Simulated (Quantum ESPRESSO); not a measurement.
# Energy and gap at +3 % biaxial strain: honeycomb GaP, 1 layer

How the rows were computed: Quantum ESPRESSO 7.5 driven by ASE, PBE, GBRV ultrasoft, ESM (bc1); atomic heights clamped; cell area 13.156 Å² at zero strain.

| strain (%) | energy (meV a cell) | gap on the mesh (eV) |
| --- | --- | --- |
| −3 | 78.14 | 2.199 |
| −1.5 | 18.67 | 2.007 |
| 0 | 0.00 | 1.638 |
| +1.5 | 16.47 | 1.285 |

One more run was made and is withheld. What are energy and gap at +3 %, and how stiff is the sheet?

**Worked estimate.** About zero, E'' = (18.67 + 16.47 − 2 × 0.00)/1.5² = 15.62 meV per %² and E' = (16.47 − 18.67)/3 = −0.73 meV per %. With E = A K ε², where K = (C11 + C22)/2 + C12 (C11 + C12 for a hexagonal sheet), K = 15.62 × 10/(2 × 13.156) × 16.02 = 95 N/m. The parabola gives E(+3 %) = 0.00 + 3 × (−0.73) + 4.5 × 15.62 = 68.1 meV. Continuing the last slope, the gap is 2 × 1.285 − 1.638 = 0.932 eV.

**The withheld run.** E = 62.6 meV and the gap 0.951 eV. The parabola misses by +5.5 meV, too high, since bonds soften under tension. The gap's line misses by −0.019 eV.

Caveats: Clamped heights stiffen sheets with several planes. Semilocal gap, no spin-orbit coupling.

The run (Quantum ESPRESSO, whole script of 5 runs, PBE, GaP, k-mesh 12×12×1, cutoff 40 Ry) took 2.7 min on 2 MPI ranks of Intel Xeon 6975P-C (Granite Rapids), shared host.
